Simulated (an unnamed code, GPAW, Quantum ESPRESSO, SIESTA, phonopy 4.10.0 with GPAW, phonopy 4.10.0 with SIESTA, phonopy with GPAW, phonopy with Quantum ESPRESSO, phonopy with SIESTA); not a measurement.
# YNb (Pm-3m): zone-centre modes from displaced atoms, part 2 of 2

Is this structure of YNb (Pm-3m) stable at the zone centre, and do the programs agree?

Quantum ESPRESSO 7.5; DFT LDA, scalar-relativistic, plane waves, JTH PAW pseudopotentials (first level; the others are named where they enter).

So far, highest optical zone-centre mode (no LO-TO term) (cm⁻¹): step 5 (force constants by phonopy, Quantum ESPRESSO LDA (own cell)) 185.

The structure was built from a prototype and need not be the compound's stable phase.

## Step 8: Force constants by phonopy, GPAW LDA (own cell)

Level of this step: DFT LDA, scalar-relativistic, plane waves, GPAW PAW setups (phonopy 4.10.0 with GPAW).

phonons.py reads:

```python
import numpy as np
import phonopy

ph = phonopy.load('phonopy_disp.yaml', produce_fc=False, is_nac=False)
f = np.load('forces.npy')
ph.forces = f - f.mean(axis=1, keepdims=True)
ph.produce_force_constants()
ph.symmetrize_force_constants()
ph.run_qpoints([[0, 0, 0]])
print('THz', np.round(ph.qpoints.frequencies[0], 3))
ph.set_irreps([0, 0, 0], degeneracy_tolerance=0.05)
ph.show_irreps()
```

Launch:

```bash
> python phonons.py
```

Log:

```text
THz [-0.    0.    0.    5.54  5.54  5.54]

-------------------------------
  Irreducible representations
-------------------------------
q-point: [0. 0. 0.]
Point group: m-3m
Point group at q-point: m-3m

Original rotation matrices:

     1         2         3         4         5         6
 --------  --------  --------  --------  --------  --------
  1  0  0  -1  0  0   0 -1  0   0  1  0  -1  0  0   1  0  0
  0  1  0   0 -1  0   1  0  0  -1  0  0   0 -1  0   0  1  0
  0  0  1   0  0 -1   0  0  1   0  0 -1   0  0  1   0  0 -1

     7         8         9        10        11        12
 --------  --------  --------  --------  --------  --------
  0  1  0   0 -1  0   1  0  0  -1  0  0   0 -1  0   0  1  0
 -1  0  0   1  0  0   0 -1  0   0  1  0  -1  0  0   1  0  0
  0  0  1   0  0 -1   0  0 -1   0  0  1   0  0 -1   0  0  1

    13        14        15        16        17        18
 --------  --------  --------  --------  --------  --------
 -1  0  0   1  0  0   0  1  0   0 -1  0   0  0  1   0  0 -1
  0  1  0   0 -1  0   1  0  0  -1  0  0   1  0  0  -1  0  0
  0  0 -1   0  0  1   0  0 -1   0  0  1   0  1  0   0 -1  0

    19        20        21        22        23        24
 --------  --------  --------  --------  --------  --------
  0  0  1   0  0 -1   0  0  1   0  0 -1   0  0  1   0  0 -1
  0 -1  0   0  1  0  -1  0  0   1  0  0   0  1  0   0 -1  0
  1  0  0  -1  0  0   0 -1  0   0  1  0  -1  0  0   1  0  0

    25        26        27        28        29        30
 --------  --------  --------  --------  --------  --------
  0  0 -1   0  0  1   0  0 -1   0  0  1   0  0 -1   0  0  1
  1  0  0  -1  0  0   0 -1  0   0  1  0  -1  0  0   1  0  0
  0 -1  0   0  1  0  -1  0  0   1  0  0   0  1  0   0 -1  0

    31        32        33        34        35        36
 --------  --------  --------  --------  --------  --------
  0  0 -1   0  0  1   0  1  0   0 -1  0   1  0  0  -1  0  0
[...]
37        38        39        40        41        42
 --------  --------  --------  --------  --------  --------
[...]
43        44        45        46        47        48
 --------  --------  --------  --------  --------  --------
[...]
Transformation matrix:

 1.000  0.000  0.000
 0.000  1.000  0.000
 0.000  0.000  1.000

Rotation matrices after transformation matrix:

     E         i        C4        S4       C4^2       sgh
 --------  --------  --------  --------  --------  --------
[...]
C4        S4       C4^2       sgh       C2        sgd
 --------  --------  --------  --------  --------  --------
[...]
C4^2       sgh       C2        sgd       C3        S6
 --------  --------  --------  --------  --------  --------
[...]
C2        sgd       C3        S6        C4        S4
 --------  --------  --------  --------  --------  --------
[...]
C3        S6        C2        sgd       C3        S6
 --------  --------  --------  --------  --------  --------
[...]
C4        S4        C3        S6        C4        S4
 --------  --------  --------  --------  --------  --------
[...]
0  1  0   0 -1  0   0  0  1   0  0 -1   0  0  1   0  0 -1
  1  0  0  -1  0  0   1  0  0  -1  0  0   0 -1  0   0  1  0

    C3        S6        C2        sgd       C3        S6
 --------  --------  --------  --------  --------  --------
  0 -1  0   0  1  0  -1  0  0   1  0  0   0 -1  0   0  1  0
  0  0  1   0  0 -1   0  0  1   0  0 -1   0  0 -1   0  0  1
 -1  0  0   1  0  0   0  1  0   0 -1  0   1  0  0  -1  0  0

    C2        sgd       C3        S6        C4        S4
 --------  --------  --------  --------  --------  --------
 -1  0  0   1  0  0   0  1  0   0 -1  0   1  0  0  -1  0  0
  0  0 -1   0  0  1   0  0 -1   0  0  1   0  0 -1   0  0  1
  0 -1  0   0  1  0  -1  0  0   1  0  0   0  1  0   0 -1  0

Character table:

  1 (   0.000): T1u
    ( 3,   0.0) ( 3, 180.0) ( 1,   0.0) ( 1, 180.0) ( 1, 180.0) ( 1,   0.0)
    ( 1,   0.0) ( 1, 180.0) ( 1, 180.0) ( 1,   0.0) ( 1, 180.0) ( 1,   0.0)
    ( 1, 180.0) ( 1,   0.0) ( 1, 180.0) ( 1,   0.0) ( 0,   0.0) ( 0,   0.0)
    ( 1, 180.0) ( 1,   0.0) ( 0,   0.0) ( 0,   0.0) ( 1,   0.0) ( 1, 180.0)
    ( 0,   0.0) ( 0,   0.0) ( 1, 180.0) ( 1,   0.0) ( 0,   0.0) ( 0,   0.0)
    ( 1,   0.0) ( 1, 180.0) ( 0,   0.0) ( 0,   0.0) ( 1,   0.0) ( 1, 180.0)
    ( 0,   0.0) ( 0,   0.0) ( 1, 180.0) ( 1,   0.0) ( 0,   0.0) ( 0,   0.0)
    ( 1, 180.0) ( 1,   0.0) ( 0,   0.0) ( 0,   0.0) ( 1,   0.0) ( 1, 180.0)

  4 (   5.540): T1u
    ( 3,   0.0) ( 3, 180.0) ( 1,   0.0) ( 1, 180.0) ( 1, 180.0) ( 1,   0.0)
    ( 1,   0.0) ( 1, 180.0) ( 1, 180.0) ( 1,   0.0) ( 1, 180.0) ( 1,   0.0)
    ( 1, 180.0) ( 1,   0.0) ( 1, 180.0) ( 1,   0.0) ( 0,   0.0) ( 0,   0.0)
    ( 1, 180.0) ( 1,   0.0) ( 0,   0.0) ( 0,   0.0) ( 1,   0.0) ( 1, 180.0)
    ( 0,   0.0) ( 0,   0.0) ( 1, 180.0) ( 1,   0.0) ( 0,   0.0) ( 0,   0.0)
    ( 1,   0.0) ( 1, 180.0) ( 0,   0.0) ( 0,   0.0) ( 1,   0.0) ( 1, 180.0)
    ( 0,   0.0) ( 0,   0.0) ( 1, 180.0) ( 1,   0.0) ( 0,   0.0) ( 0,   0.0)
    ( 1, 180.0) ( 1,   0.0) ( 0,   0.0) ( 0,   0.0) ( 1,   0.0) ( 1, 180.0)
```

Worked out from the results:

```
highest optical zone-centre mode (no LO-TO term) : 184.8 cm⁻¹
lowest optical zone-centre mode                  : 184.8 cm⁻¹
```

No LO-TO term; unit eigenvectors of the mass-weighted matrix. The modes at Γ (shares of kinetic energy by element, %):

| mode | frequency (cm⁻¹) | symmetry | Nb % | Y % |
| --- | --- | --- | --- | --- |
| 1 | 0.0 | T1u | 51 | 49 |
| 2 | 0.0 | T1u | 51 | 49 |
| 3 | 0.0 | T1u | 51 | 49 |
| 4 | 184.8 | T1u | 49 | 51 |
| 5 | 184.8 | T1u | 49 | 51 |
| 6 | 184.8 | T1u | 49 | 51 |

The highest optical mode goes from 185.2 cm⁻¹ in the first level to 184.8 cm⁻¹, in a cell 0.3 % smaller.

## Step 9: Side by side: Quantum ESPRESSO LDA JTH PAW 40 (own cell) and GPAW LDA 500 (own cell)

Modes are matched by rank at each shared wavevector, so modes of unlike symmetry can be paired where their order differs.

Worked out from the results:

```yaml
root_mean_square_difference: 0.42 cm⁻¹
largest_difference: 0.42 cm⁻¹
```

Mode numbers are those of the first run; the acoustic modes at Γ are left out. Frequencies side by side, by row:

```csv
q (reciprocal lattice),mode,Quantum ESPRESSO LDA JTH PAW 40 (own cell) (cm⁻¹),GPAW LDA 500 (own cell) (cm⁻¹)
0 0 0,4,185.2,184.8
0 0 0,5,185.2,184.8
0 0 0,6,185.2,184.8
```

The largest difference on the solved modes is 0.42 cm⁻¹, 0.23 % of the first level's highest frequency.

## Step 10: The level's own cell, SIESTA LDA DZP

A level has its own equilibrium cell, which is sought here; levels that aren't relaxed below take the first one's cell. Strictly confined atomic orbitals (DZP) keep the basis small; forces then carry an error of the basis and a ripple from the real-space grid.

This step: DFT LDA, numerical atomic orbitals (DZP), PseudoDojo norm-conserving pseudopotentials converted to PSML (SIESTA 5.4.2).

relax.py reads:

```python
import os
import numpy as np
from ase.io import read, write
from ase.units import Rydberg
from ase.calculators.siesta import Siesta
from ase.calculators.siesta.parameters import Species
from ase.constraints import FixSymmetry
from ase.optimize import BFGS
from ase.filters import FrechetCellFilter

def calculator(label):
    return Siesta(label='siesta', directory=label, command='mpirun -n 4 siesta < PREFIX.fdf > PREFIX.out', xc='PW92', basis_set='DZP',
                  energy_shift=0.002 * Rydberg, mesh_cutoff=800 * Rydberg, spin='non-polarized', pseudo_path=os.path.abspath('pseudo'), symlink_pseudos=True,
                  species=[Species(symbol=e, basis_set='DZP', pseudopotential=e + '.psml') for e in ['Nb', 'Y']],
                  fdf_arguments={'kgrid.MonkhorstPack': ['12 0 0 0.0', '0 12 0 0.0', '0 0 12 0.0'], 'SCF.DM.Tolerance': 1e-6, 'MaxSCFIterations': 200, 'SCF.MustConverge': True,
                                 'ElectronicTemperature': '0.1 eV', 'SCF.Mixer.Weight': 0.2, 'SCF.Mixer.History': 8, 'Diag.ParallelOverK': True,
                                 'Grid.CellSampling': ['0.5 0.5 0.0', '0.5 0.0 0.5', '0.0 0.5 0.5']})

atoms = read('POSCAR')
atoms.set_constraint(FixSymmetry(atoms, symprec=1e-3))
atoms.calc = calculator('relax')
opt = BFGS(FrechetCellFilter(atoms), trajectory='relax.traj')
if not opt.run(fmax=0.002, steps=80):
    raise RuntimeError('relaxation not converged')
print('cell', atoms.cell.cellpar().round(4), 'volume per atom', round(atoms.get_volume() / len(atoms), 4))
```

POSCAR reads:

```
Nb Y 
 1.0000000000000000
     3.5138593000000009    0.0000000000000000    0.0000000000000000
     0.0000000000000000    3.5138593000000009    0.0000000000000000
     0.0000000000000000    0.0000000000000000    3.5138593000000009
 Nb  Y  
   1   1
Direct
  0.0000000000000000  0.0000000000000000  0.0000000000000000
  0.5000000000000000  0.5000000000000000  0.5000000000000000
```

Launch:

```bash
> python relax.py
```

Log:

```text
[clock times left out]
Step          Energy          fmax
BFGS:    0    -2806.867656        0.035655
BFGS:    1    -2806.867703        0.026493
BFGS:    2    -2806.867759        0.000995
cell [ 3.5173  3.5173  3.5173 90.     90.     90.    ] volume per atom 21.7578
```

Hardware: 4 MPI ranks of Intel Xeon at 2.70GHz, shared host.

Hardly anything moved in the relaxation; the energy changed by under 0.2 meV an atom.

Worked out from the results:

- volume per atom: 21.76 Å³

Its volume is 0.3 % above that of the first level.

## Step 11: Forces on displaced atoms, SIESTA LDA DZP (own cell)

forces.py reads:

```python
import os
import numpy as np
from ase.io import read, write
from ase.units import Rydberg
from ase.calculators.siesta import Siesta
from ase.calculators.siesta.parameters import Species
from glob import glob

def calculator(label):
    return Siesta(label='siesta', directory=label, command='mpirun -n 4 siesta < PREFIX.fdf > PREFIX.out', xc='PW92', basis_set='DZP',
                  energy_shift=0.002 * Rydberg, mesh_cutoff=800 * Rydberg, spin='non-polarized', pseudo_path=os.path.abspath('pseudo'), symlink_pseudos=True,
                  species=[Species(symbol=e, basis_set='DZP', pseudopotential=e + '.psml') for e in ['Nb', 'Y']],
                  fdf_arguments={'kgrid.MonkhorstPack': ['12 0 0 0.0', '0 12 0 0.0', '0 0 12 0.0'], 'SCF.DM.Tolerance': 1e-6, 'MaxSCFIterations': 200, 'SCF.MustConverge': True,
                                 'ElectronicTemperature': '0.1 eV', 'SCF.Mixer.Weight': 0.2, 'SCF.Mixer.History': 8, 'Diag.ParallelOverK': True,
                                 'Grid.CellSampling': ['0.5 0.5 0.0', '0.5 0.0 0.5', '0.0 0.5 0.5']})

forces = []
for name in sorted(glob('POSCAR-*')):
    atoms = read(name, format='vasp')
    atoms.calc = calculator(name.replace('POSCAR', 'disp'))
    forces.append(atoms.get_forces())
    print(name, 'energy', round(atoms.get_potential_energy(), 6), 'eV  largest force', round(float(abs(forces[-1]).max()), 5), 'eV/A', flush=True)
np.save('forces.npy', np.array(forces))
```

POSCAR reads:

```
Nb Y 
 1.0000000000000000
     3.5173437000000010    0.0000000000000000    0.0000000000000000
     0.0000000000000000    3.5173437000000010    0.0000000000000000
     0.0000000000000000    0.0000000000000000    3.5173437000000010
 Nb  Y  
   1   1
Direct
  0.0000000000000000  0.0000000000000000  0.0000000000000000
  0.5000000000000000  0.5000000000000000  0.5000000000000000
```

displace.py reads:

```python
import phonopy
from phonopy.interface.calculator import read_crystal_structure, write_supercells_with_displacements

cell, info = read_crystal_structure('POSCAR', interface_mode='vasp')
ph = phonopy.Phonopy(cell, supercell_matrix=[1, 1, 1], primitive_matrix='P')
ph.generate_displacements(distance=0.01)
write_supercells_with_displacements('vasp', ph.supercell, ph.supercells_with_displacements)
ph.save('phonopy_disp.yaml')
print(len(ph.supercells_with_displacements), 'displaced supercells of', len(ph.supercell), 'atoms')
```

Launch:

```bash
> python displace.py
> python forces.py
```

Log:

```text
POSCAR-001 energy -2806.754717 eV  largest force 0.0628 eV/A
POSCAR-002 energy -2806.754715 eV  largest force 0.0628 eV/A
```

Worked out from the results:

| Item | Value |
| --- | --- |
| net force left over, by displaced cell | 1.10e-4, 3.00e-5 eV/Å |

The largest force component is 0.063 eV/Å.

## Step 12: Force constants by phonopy, SIESTA LDA DZP (own cell)

phonons.py is that of step 8.

Launch:

```bash
> python phonons.py
```

Log:

```text
THz [0.    0.    0.    5.811 5.811 5.811]

-------------------------------
  Irreducible representations
-------------------------------
q-point: [0. 0. 0.]
Point group: m-3m
Point group at q-point: m-3m

Original rotation matrices:

     1         2         3         4         5         6
 --------  --------  --------  --------  --------  --------
  1  0  0  -1  0  0   0 -1  0   0  1  0  -1  0  0   1  0  0
  0  1  0   0 -1  0   1  0  0  -1  0  0   0 -1  0   0  1  0
  0  0  1   0  0 -1   0  0  1   0  0 -1   0  0  1   0  0 -1

     7         8         9        10        11        12
 --------  --------  --------  --------  --------  --------
[...]
13        14        15        16        17        18
 --------  --------  --------  --------  --------  --------
[...]
37        38        39        40        41        42
[...]
43        44        45        46        47        48
[...]
Transformation matrix:

 1.000  0.000  0.000
 0.000  1.000  0.000
 0.000  0.000  1.000

Rotation matrices after transformation matrix:

[...]
C4        S4       C4^2       sgh       C2        sgd
[...]
C4^2       sgh       C2        sgd       C3        S6
[...]
C2        sgd       C3        S6        C4        S4
[...]
C3        S6        C2        sgd       C3        S6
[...]
C4        S4        C3        S6        C4        S4
[...]
C3        S6        C2        sgd       C3        S6
 --------  --------  --------  --------  --------  --------
[...]
C2        sgd       C3        S6        C4        S4
 --------  --------  --------  --------  --------  --------
[...]
0  0 -1   0  0  1   0  0 -1   0  0  1   0  0 -1   0  0  1
  0 -1  0   0  1  0  -1  0  0   1  0  0   0  1  0   0 -1  0

Character table:

  1 (   0.000): T1u
    ( 3,   0.0) ( 3, 180.0) ( 1,   0.0) ( 1, 180.0) ( 1, 180.0) ( 1,   0.0)
    ( 1,   0.0) ( 1, 180.0) ( 1, 180.0) ( 1,   0.0) ( 1, 180.0) ( 1,   0.0)
    ( 1, 180.0) ( 1,   0.0) ( 1, 180.0) ( 1,   0.0) ( 0,   0.0) ( 0,   0.0)
[...]
4 (   5.811): T1u
[...]
( 0,   0.0) ( 0,   0.0) ( 1, 180.0) ( 1,   0.0) ( 0,   0.0) ( 0,   0.0)
    ( 1, 180.0) ( 1,   0.0) ( 0,   0.0) ( 0,   0.0) ( 1,   0.0) ( 1, 180.0)
```

Numbers from this step:

```
highest optical zone-centre mode (no LO-TO term) : 193.8 cm⁻¹
lowest optical zone-centre mode                  : 193.8 cm⁻¹
```

No LO-TO term; unit eigenvectors of the mass-weighted matrix. The modes at Γ (shares of kinetic energy by element, %):

| mode | frequency (cm⁻¹) | symmetry | Nb % | Y % |
| --- | --- | --- | --- | --- |
| 1 | 0.0 | T1u | 51 | 49 |
| 2 | 0.0 | T1u | 51 | 49 |
| 3 | 0.0 | T1u | 51 | 49 |
| 4 | 193.8 | T1u | 49 | 51 |
| 5 | 193.8 | T1u | 49 | 51 |
| 6 | 193.8 | T1u | 49 | 51 |

The highest optical mode goes from 185 cm⁻¹ in the first level to 194 cm⁻¹, in a cell 0.3 % larger.

## Step 13: Side by side: Quantum ESPRESSO LDA JTH PAW 40 (own cell) and SIESTA LDA DZP (own cell)

Worked out from the results:

```yaml
root_mean_square_difference: 8.61 cm⁻¹
largest_difference: 8.61 cm⁻¹
```

Optical modes, paired by symmetry label. Frequencies side by side, by row:

| q (reciprocal lattice) | mode | Quantum ESPRESSO LDA JTH PAW 40 (own cell) (cm⁻¹) | SIESTA LDA DZP (own cell) (cm⁻¹) |
| --- | --- | --- | --- |
| 0 0 0 | 4 | 185.2 | 193.8 |
| 0 0 0 | 5 | 185.2 | 193.8 |
| 0 0 0 | 6 | 185.2 | 193.8 |

The largest difference on the solved modes is 8.6 cm⁻¹, 4.6 % of the first level's highest frequency, on a mode that goes from 185 to 194 cm⁻¹.

## Step 14: All levels side by side

Results are set side by side.

Optical modes at the zone centre, no LO-TO term. Levels:

```
                                     level  volume (Å³/atom)  highest (cm⁻¹)  median (cm⁻¹)  lowest optical (cm⁻¹)  imaginary modes
Quantum ESPRESSO LDA JTH PAW 40 (own cell)             21.69           185.2          185.2                  185.2                0
                   GPAW LDA 500 (own cell)             21.63           184.8          184.8                  184.8                0
                 SIESTA LDA DZP (own cell)             21.76           193.8          193.8                  193.8                0
```

The highest mode spans 184.8 to 193.8 cm⁻¹ over the rows.

## Step 15: What came out

```
space group after relaxation                                                : Pm-3m
highest and lowest optical mode, Quantum ESPRESSO LDA JTH PAW 40 (own cell) : 185 and 185 cm⁻¹
highest and lowest optical mode, GPAW LDA 500 (own cell)                    : 185 and 185 cm⁻¹
highest and lowest optical mode, SIESTA LDA DZP (own cell)                  : 194 and 194 cm⁻¹
highest optical zone-centre mode (no LO-TO term) (first level)              : 185.2 cm⁻¹
```

**Reading.** With Quantum ESPRESSO LDA the optical modes of YNb at the zone centre lie at 185 cm⁻¹, so it is stable at Γ. Each in its own relaxed cell, GPAW LDA 500 misses Quantum ESPRESSO LDA JTH PAW 40 by 0.23 %, and SIESTA LDA DZP, the farthest, misses it by 4.6 % of its highest frequency (root mean square). GPAW LDA 500 (own cell) and SIESTA LDA DZP (own cell) stand 4.9 % apart by the same measure. Where modes are paired by rank, a crossing of modes can hide larger changes than these shares show. No row of the table has an imaginary mode at the zone centre; other wavevectors were not solved. These are harmonic frequencies at zero temperature: anharmonic shifts and linewidths and thermal expansion are left out. In a metal the frequencies hang on the k mesh and the smearing, most of all near Kohn anomalies. The unnamed code's run uses PAW files made for PBE under another functional. The structure is a hypothetical one, built on a prototype. The electrons are smeared by 0.1 eV in the forces, which acts like an electron temperature; in a metal or semimetal, modes can move by several per cent with it and with the k mesh.

[Host names and launcher messages were left out of these logs when they were recorded.]

[Logs are printed without paths, hosts, clocks, repeated set-up lines and the standing remarks that a program may print on its own settings, such as how far it seeks lower states.]

[Hosts, paths, dates, database ids (printed as entryN), source tags and the programs' standing remarks are cut or masked in the printed files.]
